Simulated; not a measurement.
# SiC (model cell, started as layered BN type): from the cell to its phonons, part 2 of 2

Wanted: vibrations and spectra of SiC (model cell, started as layered BN type); the cell is already relaxed. After the zone centre comes a 3×3×2 q mesh on a 15×15×8 k mesh.

DFT PBEsol, scalar-relativistic, plane waves, PAW.

So far. Step 2 (Zone-centre response): Before it was imposed, the acoustic sum rule was missed by 2.5e-5 eV/Å². Small misses are needed for a sound result but don't prove that mesh and cutoff are converged. The lowest optical mode is imaginary, 592.9i cm⁻¹, so the energy falls along it.

The structure was built from a prototype and need not be the compound's stable phase.

### 3. Phonons on a q mesh (continued)

Frequencies (cm⁻¹) solved at each irreducible wavevector; negative means imaginary. Frequencies by wavevector, by row:

```tsv
q in reciprocal lattice units	star	mode 1	mode 2	mode 3	mode 4	mode 10	mode 11	mode 12
0 0 0	1	-592.9	-88	0	0	916	925.1	925.1
0 0 -0.5	1	148.5	148.5	177.5	177.5	920.4	920.4	920.4
0 0.3333 0	6	-477.2	-259	211.1	275.6	897.6	917.2	971.4
0 0.3333 -0.5	6	81.6	81.6	290.7	290.7	902.9	925.9	925.9
0.3333 0.3333 0	2	-365.7	-365.7	383.7	428.7	839.6	904.6	968.5
0.3333 0.3333 -0.5	2	128.8	128.8	139.3	139.3	831	945	945
```

Interpolated from a 3×3×2 q mesh. The phonon branches at the labelled points (cm⁻¹):

```tsv
point	branch 1	branch 2	branch 3	branch 4	branch 9	branch 10	branch 11	branch 12
Γ	-593	-88	0	0	916	916	925	925
halfway	-520	-211	178	208	898	909	921	969
M	-421	-316	233	349	863	897	914	937
halfway	-406	-328	310	378	856	872	900	959
K	-366	-366	384	429	840	840	905	968
halfway	-500	-234	233	240	900	904	913	971
Γ	-593	-88	0	0	916	916	925	925
halfway	-318	98	105	105	917	917	924	924
A	148	148	178	178	920	920	920	920
halfway	91	91	266	266	908	908	935	935
L	77	77	222	222	898	898	899	899
halfway	87	87	196	196	856	856	932	932
H	129	129	139	139	831	831	945	945
halfway	80	80	304	304	903	903	935	935
A	148	148	178	178	920	920	920	920
jump to L	77	77	222	222	898	898	899	899
halfway	-307	-249	260	288	875	892	911	923
M	-421	-316	233	349	863	897	914	937
jump to H	129	129	139	139	831	831	945	945
halfway	-282	-282	345	345	836	836	918	964
K	-366	-366	384	429	840	840	905	968
```

Tetrahedra on a 24×24×14 mesh, mean over bins of 20 cm-1. Interpolated from a 3×3×2 q mesh. Table of phonon density of states by wavenumber; read off at these points:

```tsv
wavenumber (cm⁻¹)	phonon density of states (1/cm⁻¹/cell)
-590	8.0e-5
-550	6.2e-4
-510	0.00109
-470	0.00164
-430	0.00277
-370	0.0026
-330	0.00303
-290	0.00515
-250	0.00482
-210	0.00464
-170	0.00404
-130	0.00339
-90	0.00231
-50	0.00166
10	0.00165
50	0.00218
90	0.00625
130	0.00275
170	0.00532
210	0.0114
250	0.0149
290	0.0164
330	0.0179
370	0.0140
430	0.00995
470	0.00848
510	0.00667
550	0.0136
570	0.0155
590	0.0155
630	0.00469
670	0
710	0
750	0
810	0
850	0.0122
890	0.0311
910	0.0660
930	0.0335
970	0.0125
```

The partial phonon density of states has structure finer than the step of the table below, so its rows give means over 50 cm⁻¹, whole bins alone (the curve runs from -603 to 1012 cm⁻¹). Peaks (cm⁻¹: height): C 341.6: 0.00638, 910.3: 0.0438; Si -247.5: 0.00487, 108.0: 0.00549, 331.4: 0.0119, 585.3: 0.0121, 910.3: 0.0120.

Phonopy on the run's constants, 21x21x13 mesh, Gaussian sigma 11.5 cm-1. Interpolated from a 3×3×2 q mesh. Partial phonon density of states against wavenumber; means over each step; values in 1/cm⁻¹/cell:

```tsv
wavenumber (cm⁻¹)	C	Si
-550	4.2e-4	2.4e-4
-500	7.2e-4	5.5e-4
-450	0.00105	0.00119
-400	0.00111	0.00176
-350	0.00138	0.00209
-300	9.0e-4	0.00287
-250	0.00157	0.00408
-200	9.5e-4	0.00307
-150	0.00113	0.00316
-100	6.1e-4	0.00195
-50	6.7e-4	0.00161
0	1.3e-4	4.1e-4
50	3.4e-4	0.00132
100	0.00111	0.00432
150	0.00218	0.00301
200	0.00456	0.00522
250	0.00555	0.00894
300	0.00589	0.0108
350	0.00583	0.0107
400	0.00415	0.00747
450	0.00407	0.00525
500	0.00365	0.00435
550	0.00449	0.00877
600	0.00208	0.0102
650	1.5e-4	0.00191
700	0	3.2e-6
750	0	0
800	3.4e-4	9.9e-6
850	0.0104	0.00132
900	0.0333	0.00849
950	0.0199	0.00466
```

Symmetry leaves 6 wavevectors to solve. The lowest mode among them, the acoustic zeros apart, lies at Γ and is imaginary, 592.9i cm⁻¹, so the energy falls along it.

### 4. Isotope substitution, element C, natural mass 12.011 amu

An isotope changes the mass and not the force constants, so no new electronic calculation is needed; the shifts show which modes move this element.

The same force constants with the mass of C changed from 12.011 to 13.003 u (phonopy, no LO-TO term). Both lists are sorted by frequency; levels can cross, so a row need not hold one and the same mode. Modes under 3 cm⁻¹ are left out. Isotope shifts, by row, the first 40 of 45 rows:

```tsv
q	rank	natural mass (cm⁻¹)	changed mass (cm⁻¹)
0 0 0	1	-592.9	-576.9
0 0 0	2	-88.01	-87.7
0 0 0	6	212.4	210.1
0 0 0	7	212.4	210.1
0 0 0	8	586	565.2
0 0 0	9	916	891.2
0 0 0	10	916	891.2
0 0 0	11	925.1	898.8
0 0 0	12	925.1	898.8
0 0 -0.5	1	148.5	147.5
0 0 -0.5	2	148.5	147.5
0 0 -0.5	3	177.5	175.5
0 0 -0.5	4	177.5	175.5
0 0 -0.5	5	177.5	175.5
0 0 -0.5	6	177.5	175.5
0 0 -0.5	7	543.2	525.9
0 0 -0.5	8	543.2	525.9
0 0 -0.5	9	920.4	894.7
0 0 -0.5	10	920.4	894.7
0 0 -0.5	11	920.4	894.7
0 0 -0.5	12	920.4	894.7
0 0.3333 0	1	-477.2	-468.4
0 0.3333 0	2	-259	-257.5
0 0.3333 0	3	211.1	208.6
0 0.3333 0	4	275.5	269.8
0 0.3333 0	5	317.3	314.4
0 0.3333 0	6	468.7	464.5
0 0.3333 0	7	523	508.4
0 0.3333 0	8	525.8	520.9
0 0.3333 0	9	883.5	859
0 0.3333 0	10	897.6	866.8
0 0.3333 0	11	917.2	889.5
0 0.3333 0	12	971.4	941.3
0 0.3333 -0.5	1	81.56	80.79
0 0.3333 -0.5	2	81.56	80.79
0 0.3333 -0.5	3	290.7	287.9
0 0.3333 -0.5	4	290.7	287.9
0 0.3333 -0.5	5	313.9	304.9
0 0.3333 -0.5	6	313.9	304.9
0 0.3333 -0.5	7	548.7	544.2
```

A mode of this element alone would shift by -3.89 %. The highest zone-centre frequency without the field goes from 925.1 to 898.8 cm⁻¹ (-2.8 %).

### 5. Another isotope, element Si, natural mass 28.085 amu

The same for Si, from 28.09 to 29.97 u.

A mode of this element alone would shift by -3.20 %. The highest zone-centre frequency without the field goes from 925.1 to 917.4 cm⁻¹ (-0.8 %).

### 6. What came out

| Quantity | Value |
| --- | --- |
| space group (within 0.01 Å) | P6_3/mmc |
| volume per atom | 10.2 Å³ |
| electronic character | no gap on this mesh |
| highest optical mode at the zone centre (no LO-TO term) | 925 cm⁻¹ |
| lowest optical zone-centre mode | -593 cm⁻¹ |
| lowest mode on the q mesh (acoustic modes at Γ apart) | -593 cm⁻¹ |
| highest frequency on the path or at a solved wavevector | 973 cm⁻¹ |
| imaginary modes on the 3×3×2 q mesh | yes |

Modes are clearly imaginary (beyond 10i cm⁻¹) at 3 of the 6 irreducible wavevectors, most at Γ (592.9i cm⁻¹), so this structure is not a minimum of the energy. The optical modes at Γ span -593 to 925 cm⁻¹ (negative means imaginary). The highest mode in this list at Γ, 925.1 cm⁻¹, is mostly motion of C (74 % of the kinetic energy). With no gap, or one that is small against the smearing, the frequencies hang on the k mesh and the smearing, most of all near Kohn anomalies. A phonon run warned that its eigensolver left some bands unconverged in a pass. The starting cell was built on a prototype and not taken from a measurement, so the phase need not exist. These are harmonic frequencies at zero temperature: anharmonic shifts, linewidths and thermal expansion are left out.

The run (DFPT phonons, PBEsol, SiC, 4 atoms, k-mesh 15×15×8, cutoff 420 eV, q-mesh 3×3×2) took 40 s on 4 threads of AMD EPYC 9R45 (Zen 5), shared host.

[Logs are printed without paths, hosts, clocks, repeated set-up lines and the standing remarks that a program may print on its own settings, such as how far it seeks lower states.]

[Hosts, paths, dates, database ids (printed as entryN), source tags and the programs' standing remarks are cut or masked in the printed files.]
